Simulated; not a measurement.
# Pt wire along [111], 6 atoms a period: bands by functional and under strain, part 2 of 4

What gap, if any, does the Pt wire along [111], 6 atoms a period have, and how does it change with the functional and under strain?

DFT PBE, plane waves, PAW; relaxation of a wire's period (the session's first sound run).

So far, absolute moment (μB): step 2 (relaxing the period) 2.88.

**3. The wire at its relaxed period**

This step: DFT PBE, plane waves, PAW; channels and complex bands of a perfect wire.

At the relaxed period the Bloch states of the perfect wire are found at each energy: those that move forward count the open channels, and those that decay describe how a disturbance dies away inside the wire itself. An energy step of 0.035 eV is under the 0.039 eV that the program asks for its thermal average at 300 K.

File input.yaml:

```yaml
crystal:
  lattice:
    - [9.607, 0.0, 0.0]
    - [0.0, 10.041, 0.0]
    - [0.0, 0.0, 6.3383063398]
  atoms:
    - { symbol: Pt, position: [0.370412989, 0.500024471, 0.0], spin: 0.39 }
    - { symbol: Pt, position: [0.63569748, 0.500024471, 0.0], spin: 0.33 }
    - { symbol: Pt, position: [0.505217306, 0.427635041, 0.333512775], spin: 0.35 }
    - { symbol: Pt, position: [0.637863386, 0.648013097, 0.333004017], spin: 0.4 }
    - { symbol: Pt, position: [0.505217306, 0.572413901, 0.666487225], spin: 0.35 }
    - { symbol: Pt, position: [0.637863386, 0.352035845, 0.666995983], spin: 0.4 }
magnetization:
  spin_polarized: true
kpoints:
  mp_grid: { grid: [1, 1, 13] }
  band_path: { path: ["Γ", Z], npoints: 50 }
scf:
  occupations: { method: fermi_dirac, width: 0.05 }
hamiltonian:
  xc: pbe
output:
  transmission:
    e_range: [-2, 2]
    de: 0.035
    kmesh: [1, 1]
    reduced_basis: true
    leads: [[0, 0]]
  dos: { e_range: [-5, 4] }
  write_potential: true
  write_density: true
  volumetric_format: npy
  elf: true
```

On the command line:

```bash
> dft run input.yaml --threads 8 --pin off --max-ram 16384MiB --backend cpu --events-out ev --progress --plain --runs-dir out
```

Numbers of over 12 decimals in the logs are rounded to 6 here.

Log:

```text
[...]
Crystal: 6 atoms, lattice volume = 611.418 Å³
Basis set: ecut = 420 eV, 11985 PW (Γ)
Bands: 67, of which v1, the nominal top of the filled ones, is band 54 counted from 1 (53 counted from 0)
Symmetry: 2 space group operations
[...]
k-points: 7 of 13
[...]
Starting moments: Σ|m| = 2.22 μB on 6 of 6 sites
[...]
SCF iter   1: F=—  HF=-75127.473496 eV  |F-HF|=—  |Δ(HF+E_count)|=         —  Δρ=1.61e-2 (↑1.58e-2 ↓1.61e-2)  dr2=6.12e0  dr2_m=1.10e-1  M=0.915 μB ∫|m|=0.935 μB  β_m=0.30  ethr=3.10e-3  ⟨swp⟩=7.0  Hψ=3778  notcnv=0  defer=5
[...]
SCF iter  14: F=-75126.468010 eV  HF=-75126.468010 eV  |F-HF|=6.39e-9  |Δ(HF+E_count)|=   2.05e-9  Δρ=4.98e-7 (↑4.98e-7 ↓3.33e-7)  dr2=7.79e-9  dr2_m=3.33e-10  M=2.752 μB ∫|m|=2.882 μB  ethr=7.54e-12  ⟨swp⟩=11.3  Hψ=3254  notcnv=0
SCF 1 converged in 14 iterations: F = -75126.468010 eV  dr2 = 7.79e-9
[...]
transmission: 16 of 96 steps passed
transmission: 24 of 96 steps passed
[...]
transmission: 96 of 96 steps passed
WARN: The output density's exchange-correlation potential varies sharply where the density is thin. Do not read a vacuum level from v_tot or v_xc, or from such a field of the output density. On a cell that repeats whose density bears no net charge and no dipole along the vacuum's axis use v_es (v_loc + v_h of the components); under efield.dipole_correction with no amplitude use v_es + v_field, which holds any externa [...]
NSCF: frozen V_eff on 51 k-points
SCF converged after 14 iterations
Magnetization: 2.7523 μB (55.3761 up, 52.6239 down)
Absolute magnetization: 2.8827 μB (∫|ρ↑−ρ↓|, with the PAW one-centre terms)
[...]
Per-site moments (μB) at R_I (Å): [(0.389874, 1.051293), (0.332319, 1.051293), (0.347905, 1.053329), (0.402210, 1.053329), (0.347905, 1.053329), (0.402210, 1.053329)]
Free energy (F): -75126.468010 eV
[...]
Internal energy: -75126.366054 eV  (E = F + TS)
E sigma→0 (E₀):  -75126.417032 eV
Entropy (-TS):   -0.101956 eV (-16.993 meV/atom)
Fermi energy:    -0.931695 eV
[...]
--- Band table (eV; the first three rows and the last of 14) ---
  k-point 0 ↑: bands = [... 50 lower, -1.4938, -1.4910, -1.2175, -1.2167, -1.0238, -0.9270, -0.9128, 0.3200, ... 9 higher]
  k-point 1 ↑: bands = [... 50 lower, -1.5392, -1.4613, -1.2147, -1.1920, -1.0263, -0.9089, -0.8950, -0.0793, ... 9 higher]
  k-point 2 ↑: bands = [... 50 lower, -1.5355, -1.4387, -1.2112, -1.1327, -1.0350, -0.8689, -0.8226, -0.3474, ... 9 higher]
  k-point 6 ↓: bands = [... 50 lower, -1.1885, -1.1336, -1.1171, -0.5637, -0.5222, -0.4225, 0.3588, 0.4094, ... 9 higher]
--- Transmission ---
  basis      : 845 plane waves across, 8 finite elements along
  points     : 1, standing for a mesh of 1 x 1
  filling    : by the input's occupations and mesh, since the crystals that have channels conduct as metals do. If one of these is a semiconductor, that mesh has misplaced its level
  energies   : 115 from -2.000000 to 1.990000 eV about the Fermi level, 0.035000 eV apart; the leads are filled to 0.000000 eV, and channels, transmission and decay are at -0.005000 eV
  crystal 0  : Pt6, at the sites [0, 0], period 6.3383 Å: whole cells are its period
    offset         : up to 0.0000 Å between an atom of the period and one for which it stands
    filled         : 0.9 meV over the level at which it is neutral
    channels       : 1.000000e0 up, 1.000000e0 down
    conductance    : 1.2139e14 S/m² at 300 K; may be off by some 0.4 % by where its bands' edges are placed, 0.6 % from the distance to neutral
```

Wall time 83 s (8 threads of AMD EPYC 9R45, shared host); peak memory 3.3 GiB; 8.1 min of CPU time.

The column dr2 measures how far the density is from self-consistency, as an energy; F and HF (Harris–Foulkes) agree once it is small.

This step gave:

* energy at zero smearing: -75126.4170 eV
* total moment: 2.752 μB
* channels at the energy nearest the Fermi level, spin up: 1
* channels at the energy nearest the Fermi level, spin down: 1
* conductance of the lead as this run defines it: 1.511 G₀
* band gap: 0 eV

Open channels of the lead against energy, zero at the Fermi level:

```tsv
energy (eV)	spin up	spin down
-2.000	2	6
-1.790	3	2
-1.615	2	6
-1.405	2	2
-1.195	2	2
-0.985	3	2
-0.810	5	3
-0.600	4	4
-0.390	1	4
-0.215	1	1
-0.005	1	1
0.205	1	1
0.415	1	3
0.590	3	1
0.800	3	3
1.010	3	3
1.185	2	3
1.395	2	2
1.605	2	2
1.815	2	2
```

Spin up; the slowest values at each energy, most degenerate partners merged, listed up to 1.5 1/Å. Table of Im kz of the slowest decaying states by energy, zero at the Fermi level:

```tsv
energy (eV)	decay 1 (Å⁻¹)	decay 2 (Å⁻¹)	decay 3 (Å⁻¹)	decay 4 (Å⁻¹)
-2.000	0.0393	0.0605	0.555	0.627
-1.790	0.0270	0.0711	0.359	0.530
-1.615	0.0411	0.163	0.317	0.419
-1.405	0.0274	0.118	0.232	0.328
-1.195	0.124	0.187	0.306	0.309
-0.985	0.0992	0.234	0.394	0.465
-0.810	0.0575	0.348	0.431	0.732
-0.600	0.134	0.182	0.240	0.490
-0.390	0.0924	0.165	0.179	0.243
-0.215	0.106	0.132	0.238	0.393
-0.005	0.0583	0.0851	0.233	0.286
0.205	0.0947	0.405	0.433	0.521
0.415	0.0683	0.468	0.493	0.626
0.590	0.465	0.570	0.663	0.724
0.800	0.445	0.662	0.704	0.767
1.010	0.447	0.715	0.719	0.742
1.185	0.0578	0.454	0.748	0.769
1.395	0.0944	0.464	0.773	0.795
1.605	0.109	0.475	0.785	0.814
1.815	0.111	0.487	0.789	0.825
```

Spin down; the slowest values at each energy, most degenerate partners merged, listed up to 1.5 1/Å. Im kz of the slowest decaying states against energy, zero at the Fermi level:

```tsv
energy (eV)	decay 1 (Å⁻¹)	decay 2 (Å⁻¹)	decay 3 (Å⁻¹)	decay 4 (Å⁻¹)
-2.0000	0.600	0.669	1.04	1.07
-1.7550	0.0427	0.0587	0.554	0.585
-1.5100	0.111	0.270	0.469	0.561
-1.2650	0.0569	0.202	0.263	0.320
-0.9850	0.117	0.117	0.270	0.302
-0.7400	0.0732	0.212	0.318	0.525
-0.4950	0.108	0.115	0.348	0.378
-0.2500	0.0882	0.134	0.136	0.228
-0.0050	0.0991	0.168	0.291	0.433
0.2400	0.132	0.148	0.349	0.555
0.4850	0.139	0.184	0.245	0.580
0.7650	0.430	0.486	0.522	0.603
1.0100	0.490	0.579	0.639	0.660
1.2550	0.521	0.626	0.712	0.727
1.5000	0.0599	0.526	0.677	0.763
1.7450	0.0892	0.528	0.717	0.802
```

Spin density in the cb plane at fractional x = 0.636, with atoms of Pt within 0.2 Å of it.

Ten even steps from '0' (0.00 e/Å³) to '9' (0.21 e/Å³), each cell a mean:
```
000000000000000000
000000000000000000
000000000000000000
000000000000000000
000001100000000000
000013310000000000
000126621000000000
000145663000000000
000179984000000000
010015951000000000
352001210000000144
573000000000000156
373000000000000157
121000000015510013
000000000038952000
000000000189784000
000000000134642000
000000000013541000
000000000001210000
000000000000000000
000000000000000000
000000000000000000
000000000000000000
000000000000000000
```
Columns run along c (6.3 Å), rows up along b (10.0 Å). Atoms in or near the plane, at fractional coordinates: Pt at (0.00, 0.50), Pt at (0.33, 0.65), Pt at (0.67, 0.35).

Valence density in the cb plane at fractional x = 0.636, with atoms of Pt within 0.2 Å of it. It is the smooth field of the valence electrons, not physical close to the nuclei.

Values in e/Å³, 13 rows by 16 columns, each cell a mean:
```
 0  0  0  0  0  0  0  0  0  0  0  0  0  0  0  0
 0  0  0  0  0  0  0  0  0  0  0  0  0  0  0  0
 0  0  0  0  0  0  0  0  0  0  0  0  0  0  0  0
 0  0  0  1  2  4  3  1  0  0  0  0  0  0  0  0
 0  0  0  2  7 11  8  2  0  0  0  0  0  0  0  0
 4  2  1  1  2  3  2  1  0  0  0  0  0  0  1  4
10  6  1  0  0  0  0  0  0  0  0  0  0  1  3  8
 2  1  0  0  0  0  0  0  1  2  5  4  2  1  1  2
 0  0  0  0  0  0  0  0  1  5 10  9  4  1  0  0
 0  0  0  0  0  0  0  0  0  1  2  2  1  0  0  0
 0  0  0  0  0  0  0  0  0  0  0  0  0  0  0  0
 0  0  0  0  0  0  0  0  0  0  0  0  0  0  0  0
 0  0  0  0  0  0  0  0  0  0  0  0  0  0  0  0
```
Columns run along c (6.3 Å), rows up along b (10.0 Å). Atoms in or near the plane, at fractional coordinates: Pt at (0.00, 0.50), Pt at (0.33, 0.65), Pt at (0.67, 0.35).

Electrostatic potential energy in the cb plane at fractional x = 0.636, with atoms of Pt within 0.2 Å of it. With pseudopotentials it is smooth inside the atoms' cores, unlike the true potential.

Ten even steps from '_' (-72 eV) to '@' (4 eV), each cell a mean:
```
@@@@@@@@@@@@@@@@@@@@@@@@@@@@@@@@@@@@
@@@@@@@@@@@@@@@@@@@@@@@@@@@@@@@@@@@@
@@@@@@@@@@@@@@@@@@@@@@@@@@@@@@@@@@@@
@@@@@@@@@@@@@@@@@@@@@@@@@@@@@@@@@@@@
@@@@@@@@@@@@@@@@@@@@@@@@@@@@@@@@@@@@
@@@@@@@@@@%%%%%%@@@@@@@@@@@@@@@@@@@@
@@@@@@@@##==--++%%@@@@@@@@@@@@@@@@@@
@@@@@@##--____..++%%@@@@@@@@@@@@@@@@
@@@@@@##::______==%%@@@@@@@@@@@@@@@@
####%%%%++::..--##@@@@@@@@@@@@@@%%##
..--**%%%%####%%@@@@@@@@@@@@@@%%++::
____==%%@@@@@@@@@@@@@@@@@@@@@@##::__
__..++%%@@@@@@@@@@@@@@%%%%@@@@##--__
--++%%@@@@@@@@@@@@@@##++==**%%%%##==
%%@@@@@@@@@@@@@@@@%%--____..++%%@@%%
@@@@@@@@@@@@@@@@@@##::______==%%@@@@
@@@@@@@@@@@@@@@@@@%%==....::**@@@@@@
@@@@@@@@@@@@@@@@@@@@%%##**##@@@@@@@@
@@@@@@@@@@@@@@@@@@@@@@@@@@@@@@@@@@@@
@@@@@@@@@@@@@@@@@@@@@@@@@@@@@@@@@@@@
@@@@@@@@@@@@@@@@@@@@@@@@@@@@@@@@@@@@
@@@@@@@@@@@@@@@@@@@@@@@@@@@@@@@@@@@@
@@@@@@@@@@@@@@@@@@@@@@@@@@@@@@@@@@@@
@@@@@@@@@@@@@@@@@@@@@@@@@@@@@@@@@@@@
```
Columns run along c (6.3 Å; values clipped at the 3rd and 97th percentile), rows up along b (10.0 Å). Atoms in or near the plane, at fractional coordinates: Pt at (0.00, 0.50), Pt at (0.33, 0.65), Pt at (0.67, 0.35).

By hand: the program gives 1.2139 × 10^14 S/m² over the cell's cross-section of 96.46 Å² = 9.646 × 10^-19 m², so one cell conducts 1.171 × 10^-4 S. Divided by G0 = 2e²/h = 7.748 × 10^-5 S this is 1.51 G0, a resistance of 8.54 kΩ.

At the computed energy nearest the Fermi level there are 1 spin-up and 1 spin-down channels, and the thermal average gives 1.51 G₀.

**4. Levels at the same atoms, level LDA, cutoff 420 eV**

This step: DFT LDA, plane waves, PAW; bands of a perfect wire at the PBE geometry.

The atoms stay at the PBE geometry and the functional changes. At fixed atoms LDA and the gradient-corrected functionals usually give like bands; this run checks that. Against the first PBE run of this kind, the mesh along the wire has 10 points against 13.

input.yaml, the sections that differ from step 3:

```yaml
kpoints:
  mp_grid: { grid: [1, 1, 10] }
  band_path: { path: ["Γ", Z], npoints: 50 }
hamiltonian:
  xc: lda
# crystal, magnetization, scf: as in step 3
# output: removed
```

Log:

```text
[...]
Crystal: 6 atoms, lattice volume = 611.418 Å³
Basis set: ecut = 420 eV, 11985 PW (Γ)
Bands: 67, of which v1, the nominal top of the filled ones, is band 54 counted from 1 (53 counted from 0)
Symmetry: 2 space group operations
[...]
k-points: 6 of 10
[...]
Starting moments: Σ|m| = 2.22 μB on 6 of 6 sites
[...]
SCF iter   1: F=—  HF=-73455.959261 eV  |F-HF|=—  |Δ(HF+E_count)|=         —  Δρ=1.77e-2 (↑1.77e-2 ↓1.61e-2)  dr2=6.83e0  dr2_m=1.45e-1  M=0.624 μB ∫|m|=0.639 μB  β_m=0.30  ethr=3.10e-3  ⟨swp⟩=7.7  Hψ=3296  notcnv=0  defer=5
[...]
SCF iter  13: F=-73454.549102 eV  HF=-73454.549102 eV  |F-HF|=6.40e-10  |Δ(HF+E_count)|=  9.02e-10  Δρ=2.80e-7 (↑2.80e-7 ↓2.71e-7)  dr2=2.77e-9  dr2_m=8.49e-11  M=2.030 μB ∫|m|=2.081 μB  ethr=3.19e-11  ⟨swp⟩=2.0  Hψ=1394  notcnv=0
SCF 1 converged in 13 iterations: F = -73454.549102 eV  dr2 = 2.77e-9
[...]
SCF converged after 13 iterations
Magnetization: 2.0301 μB (55.0150 up, 52.9850 down)
Absolute magnetization: 2.0805 μB (∫|ρ↑−ρ↓|, with the PAW one-centre terms)
[...]
Per-site moments (μB) at R_I (Å): [(0.276811, 1.051293), (0.238878, 1.051293), (0.253745, 1.053329), (0.291477, 1.053329), (0.253745, 1.053329), (0.291477, 1.053329)]
Free energy (F): -73454.549102 eV
[...]
Internal energy: -73454.427034 eV  (E = F + TS)
E sigma→0 (E₀):  -73454.488068 eV
Entropy (-TS):   -0.122068 eV (-20.345 meV/atom)
Fermi energy:    -1.215710 eV
[...]
--- Band table (eV; the first three rows and the last of 12) ---
  k-point 0 ↑: bands = [... 50 lower, -1.7428, -1.7400, -1.4451, -1.4442, -1.2572, -1.1902, -1.1785, -0.0036, ... 9 higher]
  k-point 1 ↑: bands = [... 50 lower, -1.8108, -1.6958, -1.4323, -1.4102, -1.2632, -1.1633, -1.1516, -0.4893, ... 9 higher]
  k-point 2 ↑: bands = [... 50 lower, -1.7654, -1.6660, -1.4456, -1.3210, -1.2833, -1.1213, -1.0205, -0.7217, ... 9 higher]
  k-point 5 ↓: bands = [... 50 lower, -1.4880, -1.4746, -1.4692, -0.9918, -0.9894, -0.8983, 0.0509, 0.0790, ... 9 higher]
```

It took 16 s on 8 threads; peak memory 3.1 GiB.

This step gave:

| Item | Value |
| --- | --- |
| energy at zero smearing | -73454.4881 eV |
| total moment | 2.030 μB |
| absolute moment | 2.080 μB |

Site moment by atom:

```tsv
atom	site moment (μB)
Pt1	0.277
Pt2	0.239
Pt3	0.254
Pt4	0.291
Pt5	0.254
Pt6	0.291
```

Bands cross the Fermi level, as under PBE at the relaxed period, with an absolute moment of 2.08 μB a cell.

**5. Levels at the same atoms, level PBEsol, cutoff 420 eV**

This step: DFT PBEsol, plane waves, PAW; bands of a perfect wire at the PBE geometry.

The atoms stay at the PBE geometry and the functional changes. At fixed atoms LDA and the gradient-corrected functionals usually give like bands; this run checks that. Against the first PBE run of this kind, the mesh along the wire has 10 points against 13.

input.yaml, as its differences from that of step 4:

```diff
@@ -20,2 +20,2 @@
 hamiltonian:
-  xc: lda
+  xc: pbesol
```

Log:

```text
[...]
Crystal: 6 atoms, lattice volume = 611.418 Å³
Basis set: ecut = 420 eV, 11985 PW (Γ)
Bands: 67, of which v1, the nominal top of the filled ones, is band 54 counted from 1 (53 counted from 0)
Symmetry: 2 space group operations
[...]
k-points: 6 of 10
[...]
Starting moments: Σ|m| = 2.22 μB on 6 of 6 sites
[...]
k-point 0 ↑: bands = [... 50 lower, -1.5660, -1.5633, -1.2854, -1.2847, -1.0942, -1.0056, -0.9920, 0.2138, ... 9 higher]
  k-point 1 ↑: bands = [... 50 lower, -1.6305, -1.5240, -1.2776, -1.2472, -1.0992, -0.9758, -0.9626, -0.2760, ... 9 higher]
  k-point 2 ↑: bands = [... 50 lower, -1.5833, -1.4978, -1.2888, -1.1612, -1.1163, -0.9401, -0.8167, -0.5108, ... 9 higher]
  k-point 5 ↓: bands = [... 50 lower, -1.2667, -1.2208, -1.2153, -0.6583, -0.6548, -0.5311, 0.3508, 0.3903, ... 9 higher]
[key lines of the parts left out:]
SCF converged after 13 iterations
Magnetization: 2.6318 μB (55.3159 up, 52.6841 down)
Free energy (F): -74288.902669 eV
Fermi energy:    -1.013408 eV
```

Wall time 18 s (8 threads); peak memory 3.1 GiB; 92 s of CPU time.

Bands cross the Fermi level, as under PBE at the relaxed period, with an absolute moment of 2.74 μB a cell.

For the absolute moment, step 4 gave 2.08 μB; this run, with PBEsol PBE, gives 2.74 μB (+32 %).

**6. Levels at the same atoms, level r2SCAN, cutoff 500 eV**

This step: DFT r2SCAN, plane waves, PAW; bands of a perfect wire at the PBE geometry.

The atoms stay at the PBE geometry and the functional changes. r2SCAN also reads the kinetic-energy density; it often gives larger moments and wider gaps than PBE, at a higher cost. Against the first PBE run of this kind, the cutoff is 500 eV against 420 and the mesh along the wire has 10 points against 13.

input.yaml, as its differences from that of step 5:

```diff
@@ -20,2 +20,2 @@
 hamiltonian:
-  xc: pbesol
+  xc: r2scan
```

Log:

```text
[...]
Crystal: 6 atoms, lattice volume = 611.418 Å³
Basis set: ecut = 500 eV, 15529 PW (Γ), exchange–correlation on 288×300×192 points (64 copies of the dense FFT grid, shifted against one another)
Bands: 67, of which v1, the nominal top of the filled ones, is band 54 counted from 1 (53 counted from 0)
Symmetry: 2 space group operations
[...]
k-points: 6 of 10
[...]
k-point 0 ↑: bands = [... 50 lower, -1.8211, -1.8178, -1.5479, -1.5463, -1.3541, -1.1454, -1.1202, 0.2875, ... 9 higher]
  k-point 1 ↑: bands = [... 50 lower, -1.8531, -1.7907, -1.5577, -1.4977, -1.3536, -1.1189, -1.0725, -0.2538, ... 9 higher]
  k-point 2 ↑: bands = [... 50 lower, -1.8158, -1.7738, -1.5673, -1.4165, -1.3574, -1.1079, -0.8839, -0.5229, ... 9 higher]
  k-point 5 ↓: bands = [... 50 lower, -1.4301, -1.1947, -1.1894, -0.3795, -0.3790, -0.1676, 0.6190, 0.6385, ... 9 higher]
[key lines of the parts left out:]
SCF converged after 16 iterations
Magnetization: 3.6494 μB (55.8247 up, 52.1753 down)
Free energy (F): -75208.140359 eV
Fermi energy:    -1.113017 eV
```

It took 36 s on 8 threads; peak memory 4.6 GiB.

Bands cross the Fermi level, as under PBE at the relaxed period, with an absolute moment of 3.96 μB a cell.

Between step 4 and this run (r2SCAN PBE and cutoff 500 eV) the value for the absolute moment moves from 2.08 μB to 3.96 μB (+90 %).

**7. Another level of theory, level PBE, no spin, cutoff 420 eV**

This step: DFT PBE, plane waves, PAW; bands of a perfect wire at the PBE geometry.

The same atoms without spin show what the magnetic order does to the bands. Against the first PBE run of this kind, the mesh along the wire has 10 points against 13.

input.yaml, the sections that differ from step 6:

```yaml
crystal:
  lattice:
    - [9.607, 0.0, 0.0]
    - [0.0, 10.041, 0.0]
    - [0.0, 0.0, 6.3383063398]
  atoms:
    - { symbol: Pt, position: [0.370412989, 0.500024471, 0.0] }
    - { symbol: Pt, position: [0.63569748, 0.500024471, 0.0] }
    - { symbol: Pt, position: [0.505217306, 0.427635041, 0.333512775] }
    - { symbol: Pt, position: [0.637863386, 0.648013097, 0.333004017] }
    - { symbol: Pt, position: [0.505217306, 0.572413901, 0.666487225] }
    - { symbol: Pt, position: [0.637863386, 0.352035845, 0.666995983] }
hamiltonian:
  xc: pbe
# kpoints, scf: as in step 6
# magnetization: removed
```

Log:

```text
[...]
Crystal: 6 atoms, lattice volume = 611.418 Å³
Basis set: ecut = 420 eV, 11985 PW (Γ)
Bands: 65, of which v1, the nominal top of the filled ones, is band 54 counted from 1 (53 counted from 0)
Symmetry: 2 space group operations
[...]
k-points: 6 of 10
[...]
--- Band table (eV; the first three rows and the last of 6) ---
  k-point 0: bands = [... 50 lower, -1.2871, -1.2845, -0.9377, -0.9369, -0.6856, -0.6285, -0.6207, 0.5020, ... 7 higher]
  k-point 1: bands = [... 50 lower, -1.3564, -1.2333, -0.9222, -0.8947, -0.6936, -0.6078, -0.5990, 0.0159, ... 7 higher]
  k-point 2: bands = [... 50 lower, -1.3020, -1.1990, -0.9345, -0.7772, -0.7183, -0.5675, -0.4929, -0.2236, ... 7 higher]
  k-point 5: bands = [... 50 lower, -1.1562, -1.1444, -1.1391, -0.7279, -0.7231, -0.6531, 0.4026, 0.4106, ... 7 higher]
[key lines of the parts left out:]
SCF converged after 13 iterations
Free energy (F): -75126.384108 eV
Fermi energy:    -0.751308 eV
```

Run time: 8.1 s. Hardware: 8 threads; peak memory 2.4 GiB; 43 s of CPU time.

Bands cross the Fermi level, as under PBE at the relaxed period.

(Continued in part 3 of 4.)

[Logs are printed without paths, hosts, clocks, repeated set-up lines and the standing remarks that a program may print on its own settings, such as how far it seeks lower states.]

[Hosts, paths, dates, database ids (printed as entryN), source tags and the programs' standing remarks are cut or masked in the printed files.]
